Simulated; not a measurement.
Computed results, one entry a study.

```cif
data_vbr3
_symmetry_space_group_name_H-M 'P 1'
_symmetry_Int_Tables_number 1
_cell_length_a 6.4697
_cell_length_b 6.4697
_cell_length_c 20.9253
_cell_angle_alpha 90.000
_cell_angle_beta 90.000
_cell_angle_gamma 120.000
_cell_volume 758.54
loop_
_atom_site_label
_atom_site_type_symbol
_atom_site_fract_x
_atom_site_fract_y
_atom_site_fract_z
_atom_site_occupancy
Br1 Br 0.65359 0.00000 0.43010 1
Br2 Br 0.00000 0.65359 0.43010 1
Br3 Br 0.34641 0.34641 0.43010 1
V4 V 0.33333 0.66667 0.50000 1
V5 V 0.66667 0.33333 0.50000 1
Br6 Br 0.34641 0.00000 0.56990 1
Br7 Br 0.00000 0.34641 0.56990 1
Br8 Br 0.65359 0.65359 0.56990 1
_calc_subject 'VBr3 monolayer in a perpendicular field'
_calc_method 'plane-wave DFT, PBE+U-D3(BJ), built-in PAW (and 2 further levels or steps)'
_calc_program 'unnamed code'
_calc_settings_of_one_run 'cutoff 420 eV, 12×12×1 k-mesh, smearing width 0.05 eV, collinear spin, 1 layers, stack VBr3 monolayer, PAW set soft 2, Hubbard terms V d U_eff 4 eV, starting moments -0.05 -0.05 -0.05 1.93 1.93 -0.05 -0.05 -0.05 μB'
_calc_cost '11 runs, 75 min in all on 4 threads of Arm Neoverse V1, shared host (the runs of this entry)'
_calc_notes 'The run is spin-polarised, with a total moment of 4.00 μB a cell (absolute 4.89). The program’s warnings: xc potential rough in thin density. Semilocal functionals give gaps that are too small, and excitons are not included. Spin-orbit coupling is left out.'
_calc_gap_without_field '1.83 eV'
_calc_ionisation_energy_upper_face '6.89 eV'
_calc_electron_affinity_upper_face '5.06 eV'
_calc_equivalent_conductor_thickness_atoms_held '4.57 Å'
_calc_equivalent_conductor_thickness_atoms_relaxed '4.75 Å'
```

[Logs are printed without paths, hosts, clocks, repeated set-up lines and the standing remarks that a program may print on its own settings, such as how far it seeks lower states.]

[Hosts, paths, dates, database ids (printed as entryN), source tags and the programs' standing remarks are cut or masked in the printed files.]

[Maps of the electrostatic potential energy from the program leave out the sawtooth potential of an applied field or a dipole correction, so their vacuum need not be flat; planar profiles and work functions include it.]
